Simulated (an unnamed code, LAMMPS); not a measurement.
# Molecular dynamics of glassy B2O3 (130 atoms), part 2 of 3

Wanted: a short trajectory of glassy B2O3 (130 atoms) with its pair distributions.

unnamed code; Kohn-Sham DFT, RPBE, PAW (set soft_2), plane waves.

The cell: 52 B and 78 O. The quench rate of 20 K/ps is many orders above laboratory rates. The network of bonds at the start is that of the classical potential that made the cell. Only the Γ point is sampled, in a cell whose shortest periodic width is 11 Å.

So far. Step 3 (Single point at the start): The r.m.s. force component of 0.89 eV/Å sets the starting point.

### 4. Dynamics at 900 K

A Langevin thermostat couples each atom to a heat bath, at the price of damped dynamics. The time step is 1.0 fs.

The input, input.yaml:

```yaml
crystal:
  lattice:
    - [11.44189, 0.0, 0.0]
    - [0.0, 11.44189, 0.0]
    - [0.0, 0.0, 11.44189]
  atoms:
    [... the 130 atom lines of step 3 ...]
kpoints:
  mp_grid: { grid: [1, 1, 1] }
hamiltonian:
  xc: rpbe
scf:
  occupations: { method: fermi_dirac, width: 0.078 }
output:
  forces: true
md:
  timestep: 1.0
  n_steps: 212
  ensemble: nvt_langevin
  temperature: 900
  initial_velocities: maxwell_boltzmann
  seed: 1258
```

The run is started by

```bash
dft run input.yaml --threads 4 --pin off --max-ram 8192MiB --backend cpu --events-out ev --progress --plain --runs-dir out
```

Numbers of over 12 decimals in the logs are rounded to 6 here.

What it wrote:

```text
Warning: md: disabling space-group detection — thermal motion breaks the input geometry's symmetry, so no spatial operation reduces the k-mesh or symmetrises the density; time reversal is kept, so that k and −k are solved as one point where they differ and the mesh holds both, and exact exchange and, on two spinor components, a DFT+U term hold to it where the run has them: [...]
[...]
Crystal: 130 atoms, lattice volume = 1497.936 Å³
Basis set: ecut = 420 eV, 29279 PW (Γ), exchange–correlation on 160×160×160 points (8 copies of the dense FFT grid, shifted against one another)
Bands: 442, of which v1, the nominal top of the filled ones, is band 312 counted from 1 (311 counted from 0)
Symmetry: 1 space group operations
k-points: 1
[...]
SCF iter   1: F=—  HF=-52658.439851 eV  |F-HF|=—  |Δ(HF+E_count)|=         —  Δρ=4.19e-3  dr2=1.56e-1  ethr=1.77e-3  ⟨swp⟩=6.0  Hψ=1906  notcnv=0  defer=67
[...]
SCF iter   9: F=-52658.508953 eV  HF=-52658.508953 eV  |F-HF|=2.27e-9  |Δ(HF+E_count)|=   2.68e-8  Δρ=1.03e-6  dr2=1.42e-8  ethr=1.60e-11  ⟨swp⟩=2.0  Hψ=1386  notcnv=0
SCF 1 converged in 9 iterations: F = -52658.508953 eV  dr2 = 1.42e-8
[...]
md step     0: t =     0.00 fs  T =   893.1 K  F+E_penalty+E_count = -52658.50895258 eV  E_kin = 15.007086 eV  (9 SCF iters)
[... from here on, the SCF cycles and remarks between the steps are left out ...]
md step     1: t =     1.00 fs  T =   880.6 K  F+E_penalty+E_count = -52658.23635948 eV  E_kin = 14.797419 eV  (8 SCF iters)
md step     2: t =     2.00 fs  T =   865.3 K  F+E_penalty+E_count = -52657.61784804 eV  E_kin = 14.539794 eV  (8 SCF iters)
md step     3: t =     3.00 fs  T =   815.5 K  F+E_penalty+E_count = -52656.74476771 eV  E_kin = 13.703206 eV  (8 SCF iters)
md step     4: t =     4.00 fs  T =   775.4 K  F+E_penalty+E_count = -52655.75925591 eV  E_kin = 13.029460 eV  (8 SCF iters)
md step     5: t =     5.00 fs  T =   731.4 K  F+E_penalty+E_count = -52654.85099568 eV  E_kin = 12.291028 eV  (7 SCF iters)
md step     6: t =     6.00 fs  T =   701.8 K  F+E_penalty+E_count = -52654.19693352 eV  E_kin = 11.793570 eV  (7 SCF iters)
md step     7: t =     7.00 fs  T =   665.9 K  F+E_penalty+E_count = -52653.87149525 eV  E_kin = 11.188955 eV  (7 SCF iters)
md step     8: t =     8.00 fs  T =   659.7 K  F+E_penalty+E_count = -52653.83571393 eV  E_kin = 11.084722 eV  (7 SCF iters)
md step     9: t =     9.00 fs  T =   665.3 K  F+E_penalty+E_count = -52653.98394032 eV  E_kin = 11.180034 eV  (7 SCF iters)
md step    10: t =    10.00 fs  T =   680.2 K  F+E_penalty+E_count = -52654.20411045 eV  E_kin = 11.430310 eV  (9 SCF iters)
md step    11: t =    11.00 fs  T =   684.9 K  F+E_penalty+E_count = -52654.41391519 eV  E_kin = 11.508969 eV  (7 SCF iters)
md step    12: t =    12.00 fs  T =   699.0 K  F+E_penalty+E_count = -52654.53363789 eV  E_kin = 11.745417 eV  (7 SCF iters)
md step    13: t =    13.00 fs  T =   711.1 K  F+E_penalty+E_count = -52654.53206759 eV  E_kin = 11.949889 eV  (7 SCF iters)
md step    14: t =    14.00 fs  T =   697.3 K  F+E_penalty+E_count = -52654.42561892 eV  E_kin = 11.717256 eV  (7 SCF iters)
md step    15: t =    15.00 fs  T =   700.9 K  F+E_penalty+E_count = -52654.27242480 eV  E_kin = 11.778187 eV  (7 SCF iters)
md step    16: t =    16.00 fs  T =   697.7 K  F+E_penalty+E_count = -52654.11261797 eV  E_kin = 11.724087 eV  (7 SCF iters)
md step    17: t =    17.00 fs  T =   685.1 K  F+E_penalty+E_count = -52653.97605910 eV  E_kin = 11.512119 eV  (7 SCF iters)
md step    18: t =    18.00 fs  T =   692.0 K  F+E_penalty+E_count = -52653.87339322 eV  E_kin = 11.628813 eV  (7 SCF iters)
md step    19: t =    19.00 fs  T =   693.8 K  F+E_penalty+E_count = -52653.78859843 eV  E_kin = 11.659104 eV  (7 SCF iters)
md step    20: t =    20.00 fs  T =   702.6 K  F+E_penalty+E_count = -52653.72290265 eV  E_kin = 11.807139 eV  (9 SCF iters)
md step    21: t =    21.00 fs  T =   696.0 K  F+E_penalty+E_count = -52653.69336549 eV  E_kin = 11.694614 eV  (7 SCF iters)
md step    22: t =    22.00 fs  T =   697.9 K  F+E_penalty+E_count = -52653.74568014 eV  E_kin = 11.727499 eV  (7 SCF iters)
md step    23: t =    23.00 fs  T =   706.6 K  F+E_penalty+E_count = -52653.88029033 eV  E_kin = 11.872927 eV  (7 SCF iters)
[...]
md step   205: t =   205.00 fs  T =   889.4 K  F+E_penalty+E_count = -52655.67078251 eV  E_kin = 14.945705 eV  (7 SCF iters)
md step   206: t =   206.00 fs  T =   886.2 K  F+E_penalty+E_count = -52655.55371461 eV  E_kin = 14.891519 eV  (7 SCF iters)
md step   207: t =   207.00 fs  T =   881.3 K  F+E_penalty+E_count = -52655.51567540 eV  E_kin = 14.809678 eV  (7 SCF iters)
md step   208: t =   208.00 fs  T =   894.4 K  F+E_penalty+E_count = -52655.52964856 eV  E_kin = 15.028887 eV  (7 SCF iters)
md step   209: t =   209.00 fs  T =   916.2 K  F+E_penalty+E_count = -52655.54927925 eV  E_kin = 15.396007 eV  (7 SCF iters)
md step   210: t =   210.00 fs  T =   932.5 K  F+E_penalty+E_count = -52655.56477143 eV  E_kin = 15.668710 eV  (8 SCF iters)
md step   211: t =   211.00 fs  T =   930.3 K  F+E_penalty+E_count = -52655.54859447 eV  E_kin = 15.633006 eV  (7 SCF iters)
md step   212: t =   212.00 fs  T =   934.5 K  F+E_penalty+E_count = -52655.46910871 eV  E_kin = 15.702462 eV  (9 SCF iters)
SCF converged after 9 iterations
Free energy (F): -52655.469109 eV
[...]
Internal energy: -52655.469109 eV  (E = F + TS)
E sigma→0 (E₀):  -52655.469109 eV
Fermi energy:    4.022244 eV
[...]
--- Forces (eV/Å), atoms counted from 1 ---
  atom   1  B      1.04603328     2.01157428     0.45867757
  atom   2  B     -1.78611298     0.62795811     0.10424403
  atom   3  B     -1.59310398    -2.11710993     1.77075290
  atom   4  B      1.09590982    -0.14843767     0.14502837
  atom   5  B      0.49132506     0.94433690    -3.35831696
  atom   6  B      1.24568277    -1.19969825     2.79064453
  atom   7  B      0.30066215     1.25007647     1.62741661
  atom   8  B     -0.75239256    -1.41614126     3.28527959
  atom   9  B     -0.29713967    -0.55101443     0.55871945
  atom  10  B      1.45249850    -0.00264563     1.73472527
  atom  11  B      0.72501960     1.30558050    -0.08817649
  atom  12  B      2.33113015    -0.82226573     3.30002520
  atom  13  B      5.62571399    -0.21188059     0.44383856
  atom  14  B      3.39061016    -0.22917010    -2.36411955
[...]
atom 129  O      2.01217113    -2.06415257    -2.45310740
  atom 130  O      0.43481193    -0.91009662     0.53527410
  max |Σ_I F_I| component: 8.80e-5 eV/Å
--- MD trajectory: 212 steps, t = 0.0 → 212.0 fs ---
  final state: T = 934.5 K   F+E_penalty+E_count = -52655.46910871 eV   E_kin = 15.702462 eV
```

Elapsed: 38 min, on 4 threads of Arm Neoverse V2, shared host; peak memory 2.1 GiB; 2.5 h of CPU time.

The program notes that it switched symmetry off.

The trajectory, sampled:

| time (fs) | T (K) | potential (meV/atom) |
| --- | --- | --- |
| 0.0 | 893 | 0.0 |
| 14.0 | 697 | 31.4 |
| 28.0 | 888 | 17.3 |
| 42.0 | 843 | 23.8 |
| 57.0 | 1006 | -3.0 |
| 71.0 | 899 | 12.6 |
| 85.0 | 1011 | 6.4 |
| 99.0 | 907 | 18.6 |
| 113.0 | 948 | 21.3 |
| 127.0 | 811 | 35.5 |
| 141.0 | 894 | 24.6 |
| 155.0 | 854 | 22.4 |
| 170.0 | 852 | 16.8 |
| 184.0 | 946 | 18.8 |
| 198.0 | 970 | 12.2 |
| 212.0 | 934 | 23.4 |

Mean square displacement from the first frame to the last: B 0.41 Å², O 0.58 Å².

Mean square displacement against time lag:

| time lag (fs) | B (Å²) | O (Å²) |
| --- | --- | --- |
| 1.0 | 2.0e-4 | 1.4e-4 |
| 5.0 | 0.00460 | 0.00337 |
| 9.0 | 0.0128 | 0.0101 |
| 14.0 | 0.0235 | 0.0218 |
| 22.0 | 0.0354 | 0.0441 |
| 27.0 | 0.0418 | 0.0598 |
| 31.0 | 0.0477 | 0.0733 |
| 36.0 | 0.0552 | 0.0909 |
| 40.0 | 0.0602 | 0.105 |
| 44.0 | 0.0644 | 0.120 |
| 49.0 | 0.0703 | 0.138 |
| 57.0 | 0.0861 | 0.169 |
| 62.0 | 0.0994 | 0.189 |
| 66.0 | 0.110 | 0.205 |
| 71.0 | 0.123 | 0.225 |
| 75.0 | 0.132 | 0.241 |
| 79.0 | 0.140 | 0.256 |
| 84.0 | 0.150 | 0.275 |
| 92.0 | 0.164 | 0.304 |
| 97.0 | 0.173 | 0.321 |
| 101.0 | 0.179 | 0.336 |
| 106.0 | 0.187 | 0.353 |

Over the second half of 212 fs the temperature averages 899 K with swings of 44 K r.m.s. From first frame to last O has the largest mean square displacement, 0.58 Å² at the end; the farthest move is 1.49 Å. The run spans 0.21 ps, too short for its means to be equilibrium values.

### 5. Distances and neighbours late in the run

The g(r) is a mean over the second half; what follows it is taken at the last frame.

Bonds before and after, by the cutoffs listed below:

| pair | bonds before | bonds after | mean before (Å) | mean after (Å) | spread before (Å) | spread after (Å) |
| --- | --- | --- | --- | --- | --- | --- |
| O-B | 156 | 156 | 1.400 | 1.399 | 0.021 | 0.053 |

Density 2.01 g/cm³, 11.52 Å³ an atom.

Mean of 15 frames. g(r), total and by pair (bins of 0.2 Å):

| r (Å) | total | O-O | O-B | B-B |
| --- | --- | --- | --- | --- |
| 1.20 | 0.21 | 0.00 | 0.43 | 0.00 |
| 1.40 | 5.35 | 0.00 | 11.16 | 0.00 |
| 1.60 | 0.15 | 0.00 | 0.30 | 0.00 |
| 1.80 | 0.00 | 0.00 | 0.00 | 0.00 |
| 2.00 | 0.00 | 0.00 | 0.00 | 0.00 |
| 2.20 | 0.28 | 0.74 | 0.01 | 0.05 |
| 2.40 | 1.63 | 3.92 | 0.01 | 1.37 |
| 2.60 | 0.83 | 0.84 | 0.18 | 2.75 |
| 2.80 | 0.58 | 0.49 | 0.50 | 1.04 |
| 3.00 | 0.73 | 0.75 | 0.89 | 0.22 |
| 3.20 | 0.94 | 0.93 | 1.07 | 0.56 |
| 3.40 | 1.09 | 0.82 | 1.37 | 0.88 |
| 3.60 | 1.42 | 0.87 | 1.99 | 0.95 |
| 3.80 | 1.20 | 0.91 | 1.43 | 1.15 |
| 4.00 | 0.95 | 0.90 | 0.93 | 1.15 |
| 4.20 | 1.04 | 1.18 | 0.93 | 1.05 |
| 4.40 | 1.08 | 1.29 | 0.87 | 1.21 |
| 4.60 | 1.05 | 1.23 | 0.87 | 1.21 |
| 4.80 | 1.02 | 1.16 | 0.84 | 1.23 |
| 5.00 | 0.95 | 0.89 | 0.94 | 1.09 |
| 5.20 | 0.95 | 0.91 | 0.97 | 0.94 |
| 5.40 | 0.91 | 0.90 | 0.97 | 0.78 |
| 5.60 | 0.90 | 0.82 | 0.99 | 0.81 |

Bonds by pair of elements; cutoffs follow the first minimum of g(r), held within bounds set by covalent radii, and pairs that aren't listed don't count as bonded:

| pair A-B | cutoff (Å) | bonds | mean length (Å) | spread (Å) | shortest (Å) | B about A | A about B |
| --- | --- | --- | --- | --- | --- | --- | --- |
| O-B | 1.83 | 156 | 1.40 | 0.053 | 1.28 | 2 | 3 |

How many atoms have how many bonded neighbours:

| element | mean | 2 | 3 |
| --- | --- | --- | --- |
| B | 3 | 0 | 52 |
| O | 2 | 78 | 0 |

Bond angles (no mean is given where the spread exceeds 20°):

| angle | count | mean (°) | spread (°) |
| --- | --- | --- | --- |
| O-B-O | 156 | 120 | 6.7 |
| B-O-B | 78 | 139 | 14 |

Oxygen atoms by the number of network formers (Si, P, Ge, B, Al, As, Ga) bound to them:

| network formers bound to O | O atoms | per cent |
| --- | --- | --- |
| 0 | 0 | 0 |
| 1 | 0 | 0 |
| 2 | 78 | 100 |

Network units: each former by its oxygen neighbours and how many of them bridge to another former:

| former | O neighbours | bridging O | atoms |
| --- | --- | --- | --- |
| B | 3 | 3 | 52 |

Rings of the network by King's shortest-path rule, up to 12 atoms, one path for each pair of neighbours; H, halogens, alkali and alkaline-earth atoms are left out, and the last column divides by all other atoms, bonded or not:

| ring size (atoms) | rings | per network atom |
| --- | --- | --- |
| 8 | 1 | 0.008 |
| 12 | 4 | 0.031 |

First main peaks of g(r), for some of the pairs, lie near 2.4 Å (O-O), 1.4 Å (O-B) and 2.6 Å (B-B). With the cutoffs above, all B atoms have 3 and all O atoms have 2 bonded neighbours. The O-B-O angle averages 120° with a spread of 7°. 100 % of the oxygens bridge two formers (B) and 0 % are non-bridging. The commonest B unit has 3 oxygens, 3 of them shared with other formers (52 of 52 atoms). Rings of 12 atoms are the most common (80 % of those counted); sizes run from 8 to 12, where the search stops.

[end of part 2 of 3]

[Logs are printed without paths, hosts, clocks, repeated set-up lines and the standing remarks that a program may print on its own settings, such as how far it seeks lower states.]

[Hosts, paths, dates, database ids (printed as entryN), source tags and the programs' standing remarks are cut or masked in the printed files.]
